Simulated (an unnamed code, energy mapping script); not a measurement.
# VO in the zinc-blende structure: energy mapping under LDA+U (2.11 eV)

Wanted: the magnetic order of VO in the zinc-blende structure, its couplings and an estimate of its ordering temperature, by LDA+U (2.11 eV).

Main program and level: unnamed code; LDA with U = 2.11 eV on V d, ortho-atomic projectors; plane waves, U on orthogonalised atomic orbitals unless named otherwise, collinear spin, no spin–orbit coupling.

### Step 1. The structure

The structure is cubic, space group F-43m (No. 216). The conventional cell has a = 4.643 Å, b = 4.643 Å, c = 4.643 Å, α = 90.00°, β = 90.00°, γ = 90.00°. V has 4 O at 2.01 Å nearest. Nearest to O lie 4 V at 2.01 Å. zincblende prototype, lattice guessed from radii. Farther neighbours and most contacts between anions are not listed.

Coordinates:

```cif
data_structure
_symmetry_space_group_name_H-M 'F-43m'
_symmetry_Int_Tables_number 216
_cell_length_a 4.6426
_cell_length_b 4.6426
_cell_length_c 4.6426
_cell_angle_alpha 90.000
_cell_angle_beta 90.000
_cell_angle_gamma 90.000
_cell_volume 100.06
loop_
_atom_site_label
_atom_site_type_symbol
_atom_site_symmetry_multiplicity
_atom_site_Wyckoff_symbol
_atom_site_fract_x
_atom_site_fract_y
_atom_site_fract_z
_atom_site_occupancy
V1 V 4 a 0.00000 0.00000 0.00000 1
O1 O 4 d 0.25000 0.25000 0.75000 1
```

This cell was built for the study (zincblende prototype, lattice guessed from radii), not taken from an experiment; the compound need not form in this structure.

The cell was relaxed beforehand in the unnamed code under PBEsol with U = 3.2 eV on V d, ortho-atomic projectors, from parallel moments.

The U corrects the self-interaction that lets semilocal functionals spread d and f electrons too far. Its value here is typed, not computed.

### Step 2. One set of occupation matrices for all orders

A corrected shell can settle in several orbital fillings. One parallel run, with an occupation width a fifth wider than the orders use, therefore is to supply the occupation matrices. All orders start from them.

Input file input.yaml:

```yaml
crystal:
  lattice:
    - [0.0, 2.321279894, 2.321279894]
    - [2.321279894, 0.0, 2.321279894]
    - [2.321279894, 2.321279894, 0.0]
  atoms:
    - { symbol: V, position: [0.0, 0.0, 0.0], spin: 2.0 }
    - { symbol: O, position: [0.25, 0.25, 0.25] }
magnetization:
  spin_polarized: true
kpoints:
  mp_grid: { grid: [14, 14, 14] }
hamiltonian:
  xc: lda
  hubbard:
    sites: [{ species: V, l: d, u_eff: 2.11 }]
    projectors: ortho-atomic
scf:
  occupations: { method: fermi_dirac, width: 0.06 }
output:
  eigenvalues: true
```

Run with:

```console
$ dft run input.yaml --threads 4 --pin off --max-ram 8192MiB --backend cpu --events-out ev --progress --plain --runs-dir out
```

Numbers of over 12 decimals in the logs are rounded to 6 here.

The log of the run:

```text
Engine: dft, aarch64-unknown-linux-gnu
Pseudopotentials: kind: paw
Pseudopotential: V, paw, valence charge 13, recommended cutoff 420 eV (normal), V.paw
Pseudopotential: O, paw, valence charge 6, recommended cutoff 420 eV (normal), O.paw
Functional definition: SPW92
  exchange = slater_x
  correlation = pw_c
Crystal: 2 atoms, lattice volume = 25.016 Å³
Basis set: ecut = 420 eV, 531 PW (Γ)
Bands: 15, of which v1, the nominal top of the filled ones, is band 10 counted from 1 (9 counted from 0)
Symmetry: 24 space group operations
Space group: F-43m (ITA 216), of the structure as read, at distance tolerance 2.9e-5 Å
Magnetic group: BNS 216.74 (UNI 1576), of the structure as read, at distance tolerance 2.9e-5 Å
k-points: 104 of 2744 (time reversal used)
Non-local potential: V, projectors of the file, l = 0: 3, l = 1: 2, l = 2: 3, l = 3: 1
Non-local potential: O, projectors of the file, l = 0: 2, l = 1: 2, l = 2: 1
PAW form: soft (Blöchl's): semilocal exchange-correlation on the pseudo side does not see the compensation charge
PAW frozen core: V, regenerated for the run's functional, and the local potential with it (the file was generated under x = pbe(κ = 0.804, μ = 0.219515), c = pbe(β = 0.066725))
PAW frozen core: O, regenerated for the run's functional, and the local potential with it (the file was generated under x = pbe(κ = 0.804, μ = 0.219515), c = pbe(β = 0.066725))
PAW one-centre angular grid: V, 590 points (default); XC on 64 Gauss nodes
PAW one-centre angular grid: O, 110 points (default); XC on 64 Gauss nodes
Initial density: superposition of atomic densities (chi_scale 0.1, normalization cell, long waves kept (reshape's long-wave potential 0.00 eV rms))
Starting moments: Σ|m| = 2 μB on 1 of 2 sites
Initial wavefunctions: pseudopotential atomic-orbital guess
Functional: x = slater, c = lda
SCF iter   1: F=—  HF=-3414.955124 eV  |F-HF|=—  |Δ(HF+E_count)|=         —  Δρ=1.06e-1 (↑1.06e-1 ↓4.81e-2)  dr2=5.13e0  dr2_m=3.56e-1  M=2.598 μB ∫|m|=2.757 μB  β_m=1.00  ethr=3.10e-3  ⟨swp⟩=3.7  Hψ=13547  notcnv=0
preconditioner: auto → none  [metal: Δε(μ)=0.001 eV  Ē_g=10.419 eV  σ=0.060 eV  W_gap=0.01  n_scr=8 (ndim 8)  ℏωp=24.6 eV  f_vac=0.000  D(μ)=1.55/eV (n_scr^D=14)  sad-step TF]
SCF iter   2: F=—  HF=-3414.375445 eV  |F-HF|=—  |Δ(HF+E_count)|=   5.80e-1  Δρ=2.66e-2 (↑2.66e-2 ↓2.30e-2)  dr2=5.61e-1  dr2_m=1.67e-2  M=2.639 μB ∫|m|=2.759 μB  β_m=1.00  ethr=3.10e-3  ⟨swp⟩=2.8  Hψ=7589  notcnv=0  defer=51
SCF iter   3: F=—  HF=-3414.453480 eV  |F-HF|=—  |Δ(HF+E_count)|=   7.80e-2  Δρ=1.58e-2 (↑1.58e-2 ↓1.14e-2)  dr2=9.04e-2  dr2_m=7.77e-3  M=2.640 μB ∫|m|=2.732 μB  β_m=0.30  ethr=2.95e-3  ⟨swp⟩=2.0  Hψ=4785  notcnv=0  defer=61
[...]
SCF iter  12: F=—  HF=-3414.649121 eV  |F-HF|=—  |Δ(HF+E_count)|=   6.20e-4  Δρ=4.83e-4 (↑4.39e-4 ↓4.83e-4)  dr2=6.87e-6  dr2_m=4.50e-5  M=2.598 μB ∫|m|=2.638 μB  β_m=0.74  ethr=8.09e-8  ⟨swp⟩=2.9  Hψ=6059  notcnv=0  defer=63
SCF iter  13: F=—  HF=-3414.649206 eV  |F-HF|=—  |Δ(HF+E_count)|=   8.53e-5  Δρ=1.58e-4 (↑1.58e-4 ↓1.43e-4)  dr2=1.53e-7  dr2_m=5.16e-6  M=2.592 μB ∫|m|=2.631 μB  β_m=0.87  ethr=3.62e-8  ⟨swp⟩=2.5  Hψ=4900  notcnv=0  defer=63
SCF iter  14: F=—  HF=-3414.649216 eV  |F-HF|=—  |Δ(HF+E_count)|=   9.12e-6  Δρ=2.74e-5 (↑1.95e-5 ↓2.74e-5)  dr2=2.01e-7  dr2_m=7.71e-8  M=2.590 μB ∫|m|=2.627 μB  β_m=0.93  ethr=5.26e-10  ⟨swp⟩=5.1  Hψ=11502  notcnv=0
SCF iter  15: F=—  HF=-3414.649216 eV  |F-HF|=—  |Δ(HF+E_count)|=   2.69e-7  Δρ=1.83e-5 (↑1.83e-5 ↓1.10e-5)  dr2=1.18e-7  dr2_m=1.60e-8  M=2.589 μB ∫|m|=2.627 μB  β_m=0.71  ethr=8.04e-10  ⟨swp⟩=2.0  Hψ=5069  notcnv=0
SCF iter  16: F=-3414.649216 eV  HF=-3414.649216 eV  |F-HF|=1.44e-9  |Δ(HF+E_count)|=   2.90e-8  Δρ=2.96e-6 (↑2.96e-6 ↓2.51e-6)  dr2=6.55e-10  dr2_m=1.55e-9  M=2.589 μB ∫|m|=2.627 μB  ethr=5.26e-10  ⟨swp⟩=3.0  Hψ=9593  notcnv=0
SCF 1 converged in 16 iterations: F = -3414.649216 eV  dr2 = 6.55e-10
[...]
SCF converged after 16 iterations
Magnetization: 2.5894 μB (10.7947 up, 8.2053 down)
Absolute magnetization: 2.6269 μB (∫|ρ↑−ρ↓|, with the PAW one-centre terms)
Spin contamination: 0.0161 ħ² per cell (⟨S²⟩ above its minimum at these occupations)
Per-site moments (μB) at R_I (Å): [(1.798715, 0.829244), (0.00446539, 0.829244)]
Free energy (F): -3414.649216 eV
Harris-Foulkes:  -3414.649216 eV  (|F-HF|=1.44e-9)
Internal energy: -3414.638431 eV  (E = F + TS)
E sigma→0 (E₀):  -3414.643823 eV
Entropy (-TS):   -0.010785 eV (-5.392 meV/atom)
Fermi energy:    11.919134 eV
--- Per-component energies (eV) ---
  E_band       = -213.582658
  E_kinetic    = 507.742705
  E_local      = -1510.123545  (includes V_loc(G=0)·N_el)
  E_nonlocal   = 12.812007
  E_hartree    = 635.221901
  E_xc         = -199.587583
  E_vxc        = -255.231852  (∫ρ·V_xc dr)
  E_hubbard    = 1.379919  (on-site DFT+U / exact-exchange correction)
  E_vhub       = -1.108594  (the Hubbard potential's part of the band-sum identity)
  E_paw        = -1210.897312  (= ΣΔE_a)
  E_vpaw       = -238.119004  (= ΣTr[D̂ρ^β])
  E_aug_tail   = 0.002796  (compensation charges beyond the density's cutoff)
  E_ewald      = -1651.632390
  E_core_change = 0.443071  (= ΣΔE_core)
  E_smearing   = -0.010785  (= −TS)
  E_closure    = -0.000000  (closes the sum)
  Σ components = -3414.649216   (vs F -3414.649216, Δ=0.00e0)
--- Band table (eV; the first three rows and the last of 208) ---
  k-point 0 ↑: bands = [... 6 lower, 5.1991, 5.1991, 10.1054, 10.1054, 10.5522, 14.2764, 14.2764, 14.2764, ... 1 higher]
  k-point 1 ↑: bands = [... 6 lower, 5.2172, 5.2172, 10.0933, 10.0933, 10.7861, 14.1820, 14.2588, 14.2588, ... 1 higher]
  k-point 2 ↑: bands = [... 6 lower, 5.2647, 5.2647, 10.0732, 10.0732, 11.3835, 13.9446, 14.1957, 14.1957, ... 1 higher]
  k-point 103 ↓: bands = [... 6 lower, 5.7608, 6.2871, 11.6506, 13.3707, 14.8123, 14.8750, 15.6695, 19.9399, ... 1 higher]
Occupation matrices written to <dir>
```

Wall time 3.8 s (4 threads of Arm Neoverse V1, shared host); peak memory 0.38 GiB.

Numbers from this step:

| Property | Result |
| --- | --- |
| final state | ferromagnetic |
| electrons in the corrected shells | 3.667 e |
| largest moment | 1.799 μB |

### Step 3. Parallel start in cell A (4 atoms)

The parallel order is the zero of energy for this cell and mesh.

Input file input.yaml:

```yaml
crystal:
  lattice:
    - [0.0, -2.321279894, -2.321279894]
    - [0.0, 2.321279894, -2.321279894]
    - [4.642559788, 0.0, 0.0]
  atoms:
    - { symbol: V, position: [0.5, 0.5, 0.5], spin: 2.0 }
    - { symbol: V, position: [0.0, 0.0, 0.0], spin: 2.0 }
    - { symbol: O, position: [0.0, 0.5, 0.75] }
    - { symbol: O, position: [0.5, 0.0, 0.25] }
magnetization:
  spin_polarized: true
kpoints:
  mp_grid: { grid: [12, 12, 9] }
hamiltonian:
  xc: lda
  hubbard:
    sites:
      - { species: V, l: d, u_eff: 2.11 }
      - { site: 0, l: d, u_eff: 2.11, starting_ns: [{ spin: up, occupation_matrix: v1_major }, { spin: down, occupation_matrix: v1_minor }] }
      - { site: 1, l: d, u_eff: 2.11, starting_ns: [{ spin: up, occupation_matrix: v1_major }, { spin: down, occupation_matrix: v1_minor }] }
    projectors: ortho-atomic
    occupation_matrices:
      v1_major:
        matrix:
          - [0.952, 0.0, 0.0, 0.0, 0.0]
          - [0.0, 0.394, 0.0, 0.0, 0.0]
          - [0.0, 0.0, 0.394, 0.0, 0.0]
          - [0.0, 0.0, 0.0, 0.952, 0.0]
          - [0.0, 0.0, 0.0, 0.0, 0.394]
      v1_minor:
        matrix:
          - [0.052, 0.0, 0.0, 0.0, 0.0]
          - [0.0, 0.159, 0.0, 0.0, 0.0]
          - [0.0, 0.0, 0.159, 0.0, 0.0]
          - [0.0, 0.0, 0.0, 0.052, 0.0]
          - [0.0, 0.0, 0.0, 0.0, 0.159]
scf:
  occupations: { method: fermi_dirac, width: 0.05 }
output:
  eigenvalues: true
```

The log of the run:

```text
[...]
Crystal: 4 atoms, lattice volume = 50.031 Å³
Basis set: ecut = 420 eV, 999 PW (Γ)
Bands: 26, of which v1, the nominal top of the filled ones, is band 19 counted from 1 (18 counted from 0)
Symmetry: 16 space group operations
[...]
k-points: 140 of 1296 (time reversal used)
[...]
Starting moments: Σ|m| = 4 μB on 2 of 4 sites
[...]
SCF iter   1: F=—  HF=-6830.611051 eV  |F-HF|=—  |Δ(HF+E_count)|=         —  Δρ=9.87e-2 (↑9.87e-2 ↓5.13e-2)  dr2=9.44e0  dr2_m=5.84e-1  M=4.933 μB ∫|m|=5.163 μB  β_m=1.00  ethr=3.10e-3  ⟨swp⟩=4.2  Hψ=55113  notcnv=0  defer=15
automatic band count: the SCF goes on with 31 bands, as 26 were too few: the levels above may hold too much charge
[...]
spin=Collinear: Kerker preconditioning applied to the charge; magnetization (m = ρ↑ − ρ↓) channel mixes plain (no charge-response kernel on spin).
SCF iter   2: F=—  HF=-6829.302926 eV  |F-HF|=—  |Δ(HF+E_count)|=    1.31e0  Δρ=2.87e-2 (↑2.87e-2 ↓2.18e-2)  dr2=1.12e0  dr2_m=2.72e-2  M=5.098 μB ∫|m|=5.242 μB  β_m=1.00  ethr=3.10e-3  ⟨swp⟩=2.6  Hψ=18138  notcnv=0  defer=840
[...]
SCF iter  14: F=-6829.294572 eV  HF=-6829.294572 eV  |F-HF|=6.64e-11  |Δ(HF+E_count)|=   1.91e-8  Δρ=1.46e-6 (↑1.46e-6 ↓1.16e-6)  dr2=1.51e-9  dr2_m=4.65e-10  M=5.132 μB ∫|m|=5.212 μB  ethr=2.63e-10  ⟨swp⟩=2.5  Hψ=18068  notcnv=0
SCF 1 converged in 14 iterations: F = -6829.294572 eV  dr2 = 1.51e-9
[...]
SCF converged after 14 iterations
Magnetization: 5.1324 μB (21.5662 up, 16.4338 down)
Absolute magnetization: 5.2118 μB (∫|ρ↑−ρ↓|, with the PAW one-centre terms)
[...]
Per-site moments (μB) at R_I (Å): [(1.789668, 0.829244), (1.789668, 0.829244), (0.00294096, 0.829244), (0.00294096, 0.829244)]
Free energy (F): -6829.294572 eV
[...]
Internal energy: -6829.279010 eV  (E = F + TS)
E sigma→0 (E₀):  -6829.286791 eV
Entropy (-TS):   -0.015562 eV (-3.891 meV/atom)
Fermi energy:    11.921582 eV
[...]
--- Specified on-site occupations, and those of the state reported ---
  electrons in the specified blocks: 7.3340 specified, 7.3384 found
  site 0 (l=d) ↓: largest change of an orbital's occupation 0.0029; electrons 0.5810 specified, 0.5901 found; spectral distance 0.0048
[...]
site 0 (l=d) ↑: largest change of an orbital's occupation 0.0023; electrons 3.0860 specified, 3.0791 found; spectral distance 0.0038
[...]
--- Band table (eV; the first three rows and the last of 280) ---
  k-point 0 ↑: bands = [... 15 lower, 6.0451, 9.8998, 10.1091, 10.1096, 10.5604, 10.7475, 10.8337, 12.7099, ... 8 higher]
  k-point 1 ↑: bands = [... 15 lower, 6.0114, 9.7534, 10.0697, 10.1274, 10.7271, 10.7520, 11.1023, 12.7739, ... 8 higher]
  k-point 2 ↑: bands = [... 15 lower, 5.9179, 9.5575, 9.9574, 10.1802, 10.6689, 11.2802, 11.6453, 12.9521, ... 8 higher]
  k-point 139 ↓: bands = [... 15 lower, 6.2786, 11.6337, 11.6337, 13.3522, 13.3522, 14.7992, 14.7992, 14.8704, ... 8 higher]
Occupation matrices written to <dir>
```

Elapsed: 19 s, on 4 threads; peak memory 0.74 GiB.

Spin moment in the sphere by atom:

| atom | spin moment in the sphere (μB) |
| --- | --- |
| V1 | 1.79 |
| V2 | 1.79 |
| O3 | 0.00 |
| O4 | 0.00 |

The run ends ferromagnetic.

### Step 4. Compensated +− start in cell A (4 atoms)

This order reverses 8 of the 12 neighbours at 3.28 Å, 0 of the 6 neighbours at 4.64 Å and 16 of the 24 neighbours at 5.69 Å, counted for an average magnetic atom.

input.yaml: that of step 3 with these lines changed.

```diff
@@ -7,3 +7,3 @@
     - { symbol: V, position: [0.5, 0.5, 0.5], spin: 2.0 }
-    - { symbol: V, position: [0.0, 0.0, 0.0], spin: 2.0 }
+    - { symbol: V, position: [0.0, 0.0, 0.0], spin: -2.0 }
     - { symbol: O, position: [0.0, 0.5, 0.75] }
@@ -20,3 +20,3 @@
       - { site: 0, l: d, u_eff: 2.11, starting_ns: [{ spin: up, occupation_matrix: v1_major }, { spin: down, occupation_matrix: v1_minor }] }
-      - { site: 1, l: d, u_eff: 2.11, starting_ns: [{ spin: up, occupation_matrix: v1_major }, { spin: down, occupation_matrix: v1_minor }] }
+      - { site: 1, l: d, u_eff: 2.11, starting_ns: [{ spin: up, occupation_matrix: v1_minor }, { spin: down, occupation_matrix: v1_major }] }
     projectors: ortho-atomic
```

The log of the run:

```text
[...]
Crystal: 4 atoms, lattice volume = 50.031 Å³
Basis set: ecut = 420 eV, 999 PW (Γ)
Bands: 26, of which v1, the nominal top of the filled ones, is band 19 counted from 1 (18 counted from 0)
Symmetry: 8 space group operations
[...]
k-points: 140 of 1296 (time reversal used)
[...]
Starting moments: Σ|m| = 4 μB on 2 of 4 sites
Starting magnetic order: antiferromagnet; a translation exchanges its spin sublattices: spin-degenerate at every k-point
[...]
SCF iter   1: F=—  HF=-6830.470044 eV  |F-HF|=—  |Δ(HF+E_count)|=         —  Δρ=7.79e-2 (↑7.79e-2 ↓7.79e-2)  dr2=9.25e0  dr2_m=5.51e-1  M=0.000 μB ∫|m|=4.914 μB  β_m=1.00  ethr=3.10e-3  ⟨swp⟩=3.6  Hψ=12790  notcnv=0
[...]
SCF iter  15: F=-6829.171341 eV  HF=-6829.171341 eV  |F-HF|=1.72e-9  |Δ(HF+E_count)|=   1.34e-8  Δρ=1.95e-6 (↑1.95e-6 ↓1.95e-6)  dr2=5.88e-9  dr2_m=2.14e-10  M=0.000 μB ∫|m|=4.611 μB  ethr=2.63e-10  ⟨swp⟩=6.1  Hψ=9972  notcnv=0
SCF 1 converged in 15 iterations: F = -6829.171341 eV  dr2 = 5.88e-9
[...]
SCF converged after 15 iterations
Magnetization: 0.0000 μB (19.0000 up, 19.0000 down)
Absolute magnetization: 4.6167 μB (∫|ρ↑−ρ↓|, with the PAW one-centre terms)
[...]
Per-site moments (μB) at R_I (Å): [(1.672379, 0.829244), (-1.672379, 0.829244), (-3.174586842080512e-17, 0.829244), (7.229203858666799e-17, 0.829244)]
Free energy (F): -6829.171341 eV
[...]
Internal energy: -6829.152440 eV  (E = F + TS)
E sigma→0 (E₀):  -6829.161891 eV
Entropy (-TS):   -0.018901 eV (-4.725 meV/atom)
Fermi energy:    11.663572 eV
[...]
--- Specified on-site occupations, and those of the state reported ---
  electrons in the specified blocks: 7.3340 specified, 7.3821 found
[...]
--- Band table (eV; the first three rows and the last of 280) ---
  k-point 0 ↑: bands = [... 15 lower, 6.1735, 10.4174, 10.5547, 10.6818, 10.9659, 13.3519, 13.3519, 14.0542, ... 3 higher]
  k-point 1 ↑: bands = [... 15 lower, 6.1476, 10.2939, 10.4197, 11.0051, 11.1518, 13.3928, 13.3928, 14.0346, ... 3 higher]
  k-point 2 ↑: bands = [... 15 lower, 6.0761, 10.0738, 10.4255, 11.3797, 11.6658, 13.4999, 13.4999, 13.9957, ... 3 higher]
  k-point 139 ↓: bands = [... 15 lower, 6.1253, 10.5322, 10.5322, 10.7140, 10.8541, 12.1418, 13.8850, 13.8850, ... 3 higher]
Occupation matrices written to <dir>
```

It took 7.8 s on 4 threads; peak memory 0.61 GiB.

Spin moment in the sphere by atom:

| atom | spin moment in the sphere (μB) |
| --- | --- |
| V1 | 1.67 |
| V2 | -1.67 |
| O3 | 0.00 |
| O4 | 0.00 |

The run ends antiferromagnetic, 62.45 meV a magnetic atom above the parallel order of its cell (energies taken at zero occupation width, not the printed F).

### Step 5. Order 3: parallel, cell B of 4 atoms

The parallel order again, as the reference for this cell.

This run holds the same structure in another cell (c 4.643 → 5.686 Å, α 90.0 → 73.2°, β 90.0 → 73.2°, γ 90.0 → 60.0°).

Input file input.yaml:

```yaml
crystal:
  lattice:
    - [0.0, -2.321279894, -2.321279894]
    - [-2.321279894, 0.0, -2.321279894]
    - [2.321279894, 2.321279894, -4.642559788]
  atoms:
    - { symbol: V, position: [0.5, 0.5, 0.5], spin: 2.0 }
    - { symbol: V, position: [0.0, 0.0, 0.0], spin: 2.0 }
    - { symbol: O, position: [0.125, 0.125, 0.625] }
    - { symbol: O, position: [0.625, 0.625, 0.125] }
magnetization:
  spin_polarized: true
kpoints:
  mp_grid: { grid: [14, 14, 14] }
hamiltonian:
  xc: lda
  hubbard:
    sites:
      - { species: V, l: d, u_eff: 2.11 }
      - { site: 0, l: d, u_eff: 2.11, starting_ns: [{ spin: up, occupation_matrix: v1_major }, { spin: down, occupation_matrix: v1_minor }] }
      - { site: 1, l: d, u_eff: 2.11, starting_ns: [{ spin: up, occupation_matrix: v1_major }, { spin: down, occupation_matrix: v1_minor }] }
    projectors: ortho-atomic
    occupation_matrices:
      v1_major:
        matrix:
          - [0.952, 0.0, 0.0, 0.0, 0.0]
          - [0.0, 0.394, 0.0, 0.0, 0.0]
          - [0.0, 0.0, 0.394, 0.0, 0.0]
          - [0.0, 0.0, 0.0, 0.952, 0.0]
          - [0.0, 0.0, 0.0, 0.0, 0.394]
      v1_minor:
        matrix:
          - [0.052, 0.0, 0.0, 0.0, 0.0]
          - [0.0, 0.159, 0.0, 0.0, 0.0]
          - [0.0, 0.0, 0.159, 0.0, 0.0]
          - [0.0, 0.0, 0.0, 0.052, 0.0]
          - [0.0, 0.0, 0.0, 0.0, 0.159]
scf:
  occupations: { method: fermi_dirac, width: 0.05 }
output:
  eigenvalues: true
```

The log of the run:

```text
[...]
Crystal: 4 atoms, lattice volume = 50.031 Å³
Basis set: ecut = 420 eV, 1007 PW (Γ)
Bands: 26, of which v1, the nominal top of the filled ones, is band 19 counted from 1 (18 counted from 0)
Symmetry: 12 space group operations
[...]
k-points: 288 of 2744 (time reversal used)
[...]
Starting moments: Σ|m| = 4 μB on 2 of 4 sites
[...]
k-point 1 ↑: bands = [... 15 lower, 5.4383, 10.1036, 10.1036, 10.4689, 10.4689, 10.6158, 11.4467, 13.3588, ... 3 higher]
  k-point 2 ↑: bands = [... 15 lower, 5.4341, 10.0948, 10.0948, 10.4234, 10.4234, 10.7894, 11.5367, 13.4229, ... 3 higher]
  k-point 287 ↓: bands = [... 15 lower, 6.2374, 11.8039, 12.1936, 13.6727, 13.9375, 14.1486, 14.4397, 15.1907, ... 3 higher]
Occupation matrices written to <dir>
[key lines of the parts left out:]
SCF converged after 14 iterations
Magnetization: 5.1584 μB (21.5792 up, 16.4208 down)
Free energy (F): -6829.295061 eV
Fermi energy:    11.918756 eV
```

It took 30 s on 4 threads; peak memory 0.99 GiB.

The run ends ferromagnetic. For each magnetic atom its energy differs from the parallel run of the first cell by -0.41 meV, an error that one common reference would have brought in.

(Continued in part 2 of 2.)

[Logs and program files are shortened in this print: banners, set-up blocks, solver, clock and traceback lines can be left out without a mark of their own.]

[Logs are printed without paths, hosts, clocks, repeated set-up lines and the standing remarks that a program may print on its own settings, such as how far it seeks lower states.]

[Hosts, paths, dates, database ids (printed as entryN), source tags and the programs' standing remarks are cut or masked in the printed files.]

[Where a cell is said to come from a database of computed structures, the database is the Materials Project.]
